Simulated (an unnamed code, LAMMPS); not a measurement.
# Convergence of a linear-scaling basis for Li+ FSI- in vinylene carbonate and ethylene carbonate at 330 K (118 atoms), part 2 of 4

Aim: test how closely localised support functions follow the reference on Li+ FSI- in vinylene carbonate and ethylene carbonate at 330 K (118 atoms), and at what cost. A setting counts as converged where the r.m.s. difference of forces stays under 1 % of the r.m.s. force.

unnamed code; Kohn-Sham DFT, PBE+D3(BJ), PAW (set soft_2), plane waves.

The cell: 42 O, 30 C, 28 H, 3 N, 6 S, 6 F and 3 Li. The network of contacts between molecules at the start is that of the classical potential that made the cell. The density was typed from a rule of thumb and may lie off the real one at this temperature. Only the Γ point is sampled, in a cell whose shortest periodic width is 12 Å.

So far. Step 3 (Plane-wave single point): The r.m.s. force component of 1.3 eV/Å sets the scale for the differences below.

**4. Plane waves at 750 eV (750 eV)**

A harder cutoff gives the support functions a reference with less basis error.

Contents of input.yaml:

```yaml
crystal:
  lattice:
    - [11.60247, 0.0, 0.0]
    - [0.0, 11.60247, 0.0]
    - [0.0, 0.0, 11.60247]
  atoms:
    [... the 118 atom lines of step 3 ...]
kpoints:
  mp_grid: { grid: [1, 1, 1] }
hamiltonian:
  xc: pbe
  dispersion: d3bj
scf:
  occupations: { method: fermi_dirac, width: 0.05 }
output:
  forces: true
  eigenvalues: true
basis:
  ecutwfc: "750 eV"
```

Command:

```console
$ dft run input.yaml --threads 8 --pin off --max-ram 15872MiB --backend cpu --events-out ev --progress --plain --runs-dir out
```

The program printed:

```text
[...]
Crystal: 118 atoms, lattice volume = 1561.893 Å³
Basis set: ecut = 750 eV, 72743 PW (Γ), exchange–correlation on 216×216×216 points (8 copies of the dense FFT grid, shifted against one another)
Bands: 369, of which v1, the nominal top of the filled ones, is band 251 counted from 1 (250 counted from 0)
Symmetry: 1 space group operations
[...]
k-points: 1
[...]
SCF iter   1: F=—  HF=-43803.931894 eV  |F-HF|=—  |Δ(HF+E_count)|=         —  Δρ=7.27e-3  dr2=1.27e0  ethr=1.77e-3  ⟨swp⟩=6.0  Hψ=1729  notcnv=0  defer=38
[...]
SCF iter   3: F=—  HF=-43803.527400 eV  |F-HF|=—  |Δ(HF+E_count)|=   5.89e-2  Δρ=1.95e-3  dr2=1.15e-1  ethr=6.25e-5  ⟨swp⟩=3.0  Hψ=484  notcnv=0  defer=34
automatic band count: iteration 3 solves 291 bands in place of 369: the levels show a gap, and the empty bands left out lie too high to hold charge; the band table lists the bands solved (type scf.n_extra_bands for more)
SCF iter   4: F=—  HF=-43803.491275 eV  |F-HF|=—  |Δ(HF+E_count)|=   3.61e-2  Δρ=7.85e-4  dr2=1.42e-2  ethr=2.29e-5  ⟨swp⟩=2.0  Hψ=547  notcnv=0  defer=36
SCF iter   5: F=—  HF=-43803.487642 eV  |F-HF|=—  |Δ(HF+E_count)|=   3.63e-3  Δρ=5.22e-4  dr2=3.98e-3  ethr=2.82e-6  ⟨swp⟩=2.0  Hψ=474  notcnv=0  defer=36
[...]
SCF iter  10: F=—  HF=-43803.489401 eV  |F-HF|=—  |Δ(HF+E_count)|=   7.65e-8  Δρ=5.61e-6  dr2=4.64e-7  ethr=2.97e-10  ⟨swp⟩=2.0  Hψ=492  notcnv=0  defer=36
SCF iter  11: F=-43803.489401 eV  HF=-43803.489401 eV  |F-HF|=2.17e-8  |Δ(HF+E_count)|=   7.53e-8  Δρ=1.62e-6  dr2=4.43e-8  ethr=1.99e-11  ⟨swp⟩=12.0  Hψ=1537  notcnv=0
SCF 1 converged in 11 iterations: F = -43803.489401 eV  dr2 = 4.43e-8
[...]
SCF converged after 11 iterations
Free energy (F): -43803.489401 eV
[...]
Internal energy: -43803.489401 eV  (E = F + TS)
E sigma→0 (E₀):  -43803.489401 eV
Fermi energy:    2.167508 eV
[...]
Σ components = -43803.489401   (vs F -43803.489401, Δ=0.00e0)
--- Forces (eV/Å), atoms counted from 1 ---
  atom   1  O     -0.14756417    -1.61716956     0.41903883
  atom   2  C      0.59970367     0.86632982    -0.53895233
  atom   3  O     -2.44702912     1.87818482    -0.45384930
  atom   4  C      0.95051803    -0.86005341     0.67322649
[...]
atom 118  Li     0.65698804     0.25189025    -0.28972526
  max |Σ_I F_I| component: 1.37e-4 eV/Å
--- Band table (eV) ---
[...]
```

Elapsed: 16 s, on 8 threads of Arm Neoverse V2, shared host; peak memory 4.2 GiB; 2 min of CPU time.

Forces differ from the reference by 4.1 meV/Å r.m.s., 0.31 % of their size, within a tolerance of 1 %; the energy by -4.6 meV/atom.

**5. Support functions medium**

The cell is solved in localised support functions. Besides, the program derives a nominal cutoff of 631 eV for this run, against the reference's 750.

This step: Kohn-Sham DFT, PBE+D3(BJ), PAW (set soft_2), localised support functions (medium) (unnamed code).

input.yaml, the sections that differ from step 4:

```yaml
scf:
  occupations: { method: fermi_dirac, width: 0.05 }
  eigensolver: { kind: { support_functions: { accuracy: medium } } }
  max_iter: 150
# crystal, kpoints, hamiltonian, output: as in step 4
# basis: removed
```

The program printed:

```text
Warning: scf.eigensolver.kind.support_functions: disabling space-group detection — the functions' gradient is summed over unrotated k-points, so no spatial operation reduces the k-mesh or symmetrises the density; time reversal is kept, so that k and −k are solved as one point where they differ and the mesh holds both, and exact exchange and, on two spinor components, a DFT+U term hold to it where the run has them: [...]
Warning: basis.ecutwfc = 631 eV, auto-derived: no grid that the accuracy of the support functions lays serves the files at the lower one that their records recommend; a deck with other species or settings can derive another value
settings of this run that can trade accuracy for cost: scf.eigensolver.kind.support_functions [...]
[...]
Crystal: 118 atoms, lattice volume = 1561.893 Å³
Basis set: ecut = 631 eV, 56115 PW (Γ), exchange–correlation on 192×192×192 points (8 copies of the dense FFT grid, shifted against one another)
Bands: 302, of which v1, the nominal top of the filled ones, is band 251 counted from 1 (250 counted from 0)
Symmetry: 1 space group operations
k-points: 1
[...]
SCF iter   1: F=—  HF=-43836.626987 eV  |F-HF|=—  |Δ(HF+E_count)|=         —  Δρ=1.51e-1  dr2=5.17e2  ethr=1.00e-1
[...]
SCF iter  16: F=—  HF=-43803.566037 eV  |F-HF|=—  |Δ(HF+E_count)|=   1.09e-3  Δρ=1.07e-5  dr2=3.83e-6  ethr=2.00e-9  κ⁻¹=2.5e-4(r=7)
SCF iter  17: F=-43803.566036 eV  HF=-43803.566036 eV  |F-HF|=6.24e-7  |Δ(HF+E_count)|=   6.68e-7  Δρ=4.37e-6  dr2=1.19e-6  ethr=7.63e-10
SCF 1 converged in 17 iterations: F = -43803.581666 eV  dr2 = 1.19e-6
[...]
SCF converged after 17 iterations
Stability not checked: this state was not tested for a lower state beside it, because the mixer in use, unlike msr1, does not test its closes by its own steps (another_mixer; see scf.mixing.algorithm and scf.lower_state_search)
Free energy (F): -43803.581666 eV
[...]
Internal energy: -43803.581666 eV  (E = F + TS)
E sigma→0 (E₀):  -43803.581666 eV
Fermi energy:    2.167756 eV
[...]
Σ components = -43803.581666   (vs F -43803.581666, Δ=0.00e0)
--- Forces (eV/Å), atoms counted from 1 ---
  atom   1  O     -0.14683434    -1.62071148     0.41959318
  atom   2  C      0.59884475     0.86938508    -0.53976240
  atom   3  O     -2.44649135     1.87787712    -0.45393435
  atom   4  C      0.95085358    -0.85983808     0.67353986
[...]
atom 118  Li     0.65710031     0.25195976    -0.28973112
  max |Σ_I F_I| component: 1.54e-3 eV/Å
--- Band table (eV) ---
[...]
```

It took 87 s on 8 threads; peak memory 5.1 GiB; 11 min of CPU time.

The program notes that the band table was not solved further than the SCF left it and it switched symmetry off.

Keys that differ from the reference: basis.ecutwfc removed, support_functions.accuracy = "medium" and scf.max_iter = 150.

Forces differ from the reference by 0.92 meV/Å r.m.s., 0.069 % of their size, well within a tolerance of 1 %; the energy by -0.78 meV/atom. It took 5.5 times the reference's time (shared host, so rough).

**6. Support functions low**

With localised support functions most steps grow linearly with size, though the diagonalisation grows faster unless the density matrix is cut; this run measures error and cost at this size. Besides, the program derives a nominal cutoff of 420 eV for this run, against the reference's 750.

This step: Kohn-Sham DFT, PBE+D3(BJ), PAW (set soft_2), localised support functions (low) (unnamed code).

input.yaml, the sections that differ from step 5:

```yaml
scf:
  occupations: { method: fermi_dirac, width: 0.05 }
  eigensolver: { kind: { support_functions: { accuracy: low } } }
  max_iter: 150
# crystal, kpoints, hamiltonian, output: as in step 5
```

The program printed:

```text
[...]
Crystal: 118 atoms, lattice volume = 1561.893 Å³
Basis set: ecut = 420 eV, 30551 PW (Γ), exchange–correlation on 180×180×180 points (8 copies of the dense FFT grid, shifted against one another)
Bands: 302, of which v1, the nominal top of the filled ones, is band 251 counted from 1 (250 counted from 0)
Symmetry: 1 space group operations
k-points: 1
[...]
SCF iter   1: F=—  HF=-43836.610922 eV  |F-HF|=—  |Δ(HF+E_count)|=         —  Δρ=1.51e-1  dr2=5.17e2  ethr=1.00e-1
[...]
SCF iter  14: F=—  HF=-43803.563173 eV  |F-HF|=—  |Δ(HF+E_count)|=   1.63e-3  Δρ=2.84e-5  dr2=3.66e-5  ethr=2.01e-8  κ⁻¹=1.8e-4(r=7)
SCF iter  15: F=-43803.564494 eV  HF=-43803.564500 eV  |F-HF|=6.31e-6  |Δ(HF+E_count)|=   1.33e-3  Δρ=1.64e-5  dr2=1.01e-5  ethr=7.30e-9
SCF 1 converged in 15 iterations: F = -43803.581542 eV  dr2 = 1.01e-5
[...]
SCF converged after 15 iterations
[...]
Free energy (F): -43803.581542 eV
[...]
Internal energy: -43803.581542 eV  (E = F + TS)
E sigma→0 (E₀):  -43803.581542 eV
Fermi energy:    2.167838 eV
[...]
Σ components = -43803.581542   (vs F -43803.581542, Δ=0.00e0)
--- Forces (eV/Å), atoms counted from 1 ---
  atom   1  O     -0.14669623    -1.62115019     0.41972234
  atom   2  C      0.59887426     0.86967344    -0.53983710
  atom   3  O     -2.44643649     1.87785137    -0.45381530
  atom   4  C      0.95112698    -0.85994593     0.67355204
[...]
atom 118  Li     0.65703383     0.25187707    -0.28974628
  max |Σ_I F_I| component: 3.82e-3 eV/Å
--- Band table (eV) ---
[...]
```

It took 78 s on 8 threads; peak memory 4.9 GiB; 10 min of CPU time.

Keys that differ from the reference: basis.ecutwfc removed, support_functions.accuracy = "low" and scf.max_iter = 150.

Forces differ from the reference by 0.94 meV/Å r.m.s., 0.071 % of their size, well within a tolerance of 1 %; the energy by -0.78 meV/atom. It took 5.0 times the reference's time (shared host, so rough).

**7. Support functions high**

With localised support functions most steps grow linearly with size, though the diagonalisation grows faster unless the density matrix is cut; this run measures error and cost at this size. Besides, the program derives a nominal cutoff of 795 eV for this run, against the reference's 750.

This step: Kohn-Sham DFT, PBE+D3(BJ), PAW (set soft_2), localised support functions (high) (unnamed code).

input.yaml, the sections that differ from step 6:

```yaml
scf:
  occupations: { method: fermi_dirac, width: 0.05 }
  eigensolver: { kind: { support_functions: { accuracy: high } } }
  max_iter: 150
# crystal, kpoints, hamiltonian, output: as in step 6
```

The program printed:

```text
[...]
Crystal: 118 atoms, lattice volume = 1561.893 Å³
Basis set: ecut = 795 eV, 79501 PW (Γ), exchange–correlation on 250×250×250 points (8 copies of the dense FFT grid, shifted against one another)
Bands: 302, of which v1, the nominal top of the filled ones, is band 251 counted from 1 (250 counted from 0)
Symmetry: 1 space group operations
k-points: 1
[...]
SCF iter   1: F=—  HF=-43837.747062 eV  |F-HF|=—  |Δ(HF+E_count)|=         —  Δρ=1.51e-1  dr2=5.18e2  ethr=1.00e-1
[...]
SCF iter  21: F=—  HF=-43803.589036 eV  |F-HF|=—  |Δ(HF+E_count)|=   1.18e-4  Δρ=6.92e-7  dr2=1.19e-8  ethr=7.03e-12  κ⁻¹=2.9e-4(r=7)
SCF iter  22: F=-43803.589143 eV  HF=-43803.589143 eV  |F-HF|=2.30e-9  |Δ(HF+E_count)|=   1.07e-4  Δρ=3.90e-7  dr2=3.92e-9  ethr=2.37e-12
SCF 1 converged in 22 iterations: F = -43803.592175 eV  dr2 = 3.92e-9
[...]
SCF converged after 22 iterations
[...]
Free energy (F): -43803.592175 eV
[...]
Internal energy: -43803.592175 eV  (E = F + TS)
E sigma→0 (E₀):  -43803.592175 eV
Fermi energy:    2.167398 eV
[...]
Σ components = -43803.592175   (vs F -43803.592175, Δ=0.00e0)
--- Forces (eV/Å), atoms counted from 1 ---
  atom   1  O     -0.14698595    -1.61969920     0.41938812
  atom   2  C      0.59925835     0.86858117    -0.53915312
  atom   3  O     -2.44730852     1.87809173    -0.45374425
  atom   4  C      0.95063170    -0.85986675     0.67337192
[...]
atom 118  Li     0.65711301     0.25196824    -0.28979542
  max |Σ_I F_I| component: 1.93e-4 eV/Å
--- Band table (eV) ---
[...]
```

Elapsed: 7.7 min, on 8 threads; peak memory 13 GiB.

Keys that differ from the reference: basis.ecutwfc removed, support_functions.accuracy = "high" and scf.max_iter = 150.

Forces differ from the reference by 0.73 meV/Å r.m.s., 0.055 % of their size, well within a tolerance of 1 %; the energy by -0.87 meV/atom. It took 29 times the reference's time (shared host, so rough).

**8. Support functions medium, radius 3.51 Å**

The radius confines each support function; a larger one gives more freedom and more work per atom. Besides, the program derives a nominal cutoff of 631 eV for this run, against the reference's 750.

This step: Kohn-Sham DFT, PBE+D3(BJ), PAW (set soft_2), localised support functions (medium) (unnamed code).

input.yaml, the sections that differ from step 7:

```yaml
scf:
  occupations: { method: fermi_dirac, width: 0.05 }
  eigensolver: { kind: { support_functions: { accuracy: medium, radius: 3.51 } } }
  max_iter: 150
# crystal, kpoints, hamiltonian, output: as in step 7
```

The program printed:

```text
[...]
Crystal: 118 atoms, lattice volume = 1561.893 Å³
Basis set: ecut = 631 eV, 56115 PW (Γ), exchange–correlation on 192×192×192 points (8 copies of the dense FFT grid, shifted against one another)
Bands: 302, of which v1, the nominal top of the filled ones, is band 251 counted from 1 (250 counted from 0)
Symmetry: 1 space group operations
k-points: 1
[...]
SCF iter   1: F=—  HF=-43836.236177 eV  |F-HF|=—  |Δ(HF+E_count)|=         —  Δρ=1.51e-1  dr2=5.18e2  ethr=1.00e-1
[...]
SCF iter  16: F=—  HF=-43803.562976 eV  |F-HF|=—  |Δ(HF+E_count)|=   1.26e-3  Δρ=9.04e-6  dr2=3.31e-6  ethr=1.89e-9  κ⁻¹=1.8e-4(r=7)
SCF iter  17: F=-43803.562975 eV  HF=-43803.562975 eV  |F-HF|=5.50e-7  |Δ(HF+E_count)|=   5.03e-7  Δρ=4.14e-6  dr2=1.03e-6  ethr=6.60e-10
SCF 1 converged in 17 iterations: F = -43803.581667 eV  dr2 = 1.03e-6
[...]
SCF converged after 17 iterations
[...]
Free energy (F): -43803.581667 eV
[...]
Internal energy: -43803.581667 eV  (E = F + TS)
E sigma→0 (E₀):  -43803.581667 eV
Fermi energy:    2.167860 eV
[...]
Σ components = -43803.581667   (vs F -43803.581667, Δ=0.00e0)
--- Forces (eV/Å), atoms counted from 1 ---
  atom   1  O     -0.14677053    -1.61993623     0.41958266
  atom   2  C      0.59880320     0.86875834    -0.53953112
  atom   3  O     -2.44671931     1.87752791    -0.45430861
  atom   4  C      0.95078377    -0.85975679     0.67366365
[...]
atom 118  Li     0.65718106     0.25205964    -0.28972617
  max |Σ_I F_I| component: 2.49e-3 eV/Å
--- Band table (eV) ---
[...]
```

Elapsed: 80 s, on 8 threads; peak memory 5 GiB.

Keys that differ from the reference: basis.ecutwfc removed, support_functions.accuracy = "medium", support_functions.radius = 3.51 and scf.max_iter = 150.

Forces differ from the reference by 0.93 meV/Å r.m.s., 0.070 % of their size, well within a tolerance of 1 %; the energy by -0.78 meV/atom. It took 5.1 times the reference's time (shared host, so rough).

**9. Support functions medium, radius 3.79 Å**

The radius confines each support function; a larger one gives more freedom and more work per atom. Besides, the program derives a nominal cutoff of 631 eV for this run, against the reference's 750.

input.yaml, the sections that differ from step 8:

```yaml
scf:
  occupations: { method: fermi_dirac, width: 0.05 }
  eigensolver: { kind: { support_functions: { accuracy: medium, radius: 3.79 } } }
  max_iter: 150
# crystal, kpoints, hamiltonian, output: as in step 8
```

The program printed:

```text
[...]
Crystal: 118 atoms, lattice volume = 1561.893 Å³
Basis set: ecut = 631 eV, 56115 PW (Γ), exchange–correlation on 192×192×192 points (8 copies of the dense FFT grid, shifted against one another)
Bands: 302, of which v1, the nominal top of the filled ones, is band 251 counted from 1 (250 counted from 0)
Symmetry: 1 space group operations
k-points: 1
[...]
SCF iter   1: F=—  HF=-43837.180507 eV  |F-HF|=—  |Δ(HF+E_count)|=         —  Δρ=1.51e-1  dr2=5.17e2  ethr=1.00e-1
[...]
SCF iter  16: F=—  HF=-43803.570865 eV  |F-HF|=—  |Δ(HF+E_count)|=   7.79e-4  Δρ=1.06e-5  dr2=3.30e-6  ethr=1.72e-9  κ⁻¹=2.5e-4(r=7)
SCF iter  17: F=-43803.570864 eV  HF=-43803.570864 eV  |F-HF|=4.99e-7  |Δ(HF+E_count)|=   4.94e-7  Δρ=4.01e-6  dr2=9.75e-7  ethr=6.57e-10
SCF 1 converged in 17 iterations: F = -43803.581666 eV  dr2 = 9.75e-7
[...]
SCF converged after 17 iterations
[...]
Free energy (F): -43803.581666 eV
[...]
Internal energy: -43803.581666 eV  (E = F + TS)
E sigma→0 (E₀):  -43803.581666 eV
Fermi energy:    2.167572 eV
[...]
Σ components = -43803.581666   (vs F -43803.581666, Δ=0.00e0)
--- Forces (eV/Å), atoms counted from 1 ---
  atom   1  O     -0.14688303    -1.62038984     0.41936358
  atom   2  C      0.59868355     0.86935249    -0.53903244
  atom   3  O     -2.44680795     1.87791017    -0.45394726
  atom   4  C      0.95100189    -0.85990079     0.67318004
[...]
atom 118  Li     0.65709524     0.25197050    -0.28979861
  max |Σ_I F_I| component: 1.49e-3 eV/Å
--- Band table (eV) ---
[...]
```

Elapsed: 99 s, on 8 threads; peak memory 5.4 GiB; 13 min of CPU time.

Keys that differ from the reference: basis.ecutwfc removed, support_functions.accuracy = "medium", support_functions.radius = 3.79 and scf.max_iter = 150.

Forces differ from the reference by 0.85 meV/Å r.m.s., 0.064 % of their size, well within a tolerance of 1 %; the energy by -0.78 meV/atom. It took 6.3 times the reference's time (shared host, so rough).

**10. Support functions medium, radius 4.05 Å**

The radius confines each support function; a larger one gives more freedom and more work per atom. Besides, the program derives a nominal cutoff of 631 eV for this run, against the reference's 750.

input.yaml, the sections that differ from step 9:

```yaml
scf:
  occupations: { method: fermi_dirac, width: 0.05 }
  eigensolver: { kind: { support_functions: { accuracy: medium, radius: 4.05 } } }
  max_iter: 150
# crystal, kpoints, hamiltonian, output: as in step 9
```

The program printed:

```text
[...]
Crystal: 118 atoms, lattice volume = 1561.893 Å³
Basis set: ecut = 631 eV, 56115 PW (Γ), exchange–correlation on 192×192×192 points (8 copies of the dense FFT grid, shifted against one another)
Bands: 302, of which v1, the nominal top of the filled ones, is band 251 counted from 1 (250 counted from 0)
Symmetry: 1 space group operations
k-points: 1
[...]
SCF iter   1: F=—  HF=-43837.891590 eV  |F-HF|=—  |Δ(HF+E_count)|=         —  Δρ=1.51e-1  dr2=5.17e2  ethr=1.00e-1
[...]
SCF iter  16: F=—  HF=-43803.574822 eV  |F-HF|=—  |Δ(HF+E_count)|=   5.05e-4  Δρ=1.09e-5  dr2=3.57e-6  ethr=1.97e-9  κ⁻¹=2.7e-4(r=7)
SCF iter  17: F=-43803.574821 eV  HF=-43803.574821 eV  |F-HF|=5.40e-7  |Δ(HF+E_count)|=   4.75e-7  Δρ=4.28e-6  dr2=1.02e-6  ethr=7.12e-10
SCF 1 converged in 17 iterations: F = -43803.581665 eV  dr2 = 1.02e-6
[...]
SCF converged after 17 iterations
[...]
Free energy (F): -43803.581665 eV
[...]
Internal energy: -43803.581665 eV  (E = F + TS)
E sigma→0 (E₀):  -43803.581665 eV
Fermi energy:    2.167526 eV
[...]
Σ components = -43803.581665   (vs F -43803.581665, Δ=0.00e0)
--- Forces (eV/Å), atoms counted from 1 ---
  atom   1  O     -0.14700424    -1.62051615     0.41941076
  atom   2  C      0.59883045     0.86936076    -0.53923067
  atom   3  O     -2.44690074     1.87799511    -0.45396770
  atom   4  C      0.95094119    -0.86012278     0.67338187
[...]
atom 118  Li     0.65715613     0.25202299    -0.28979139
  max |Σ_I F_I| component: 2.37e-3 eV/Å
--- Band table (eV) ---
[...]
```

Wall time 2 min (8 threads); peak memory 5.9 GiB.

Keys that differ from the reference: basis.ecutwfc removed, support_functions.accuracy = "medium", support_functions.radius = 4.05 and scf.max_iter = 150.

Forces differ from the reference by 0.85 meV/Å r.m.s., 0.064 % of their size, well within a tolerance of 1 %; the energy by -0.78 meV/atom. It took 7.6 times the reference's time (shared host, so rough).

(Part 2 of 4 ends here.)

[Logs are printed without paths, hosts, clocks, repeated set-up lines and the standing remarks that a program may print on its own settings, such as how far it seeks lower states.]

[Hosts, paths, dates, database ids (printed as entryN), source tags and the programs' standing remarks are cut or masked in the printed files.]
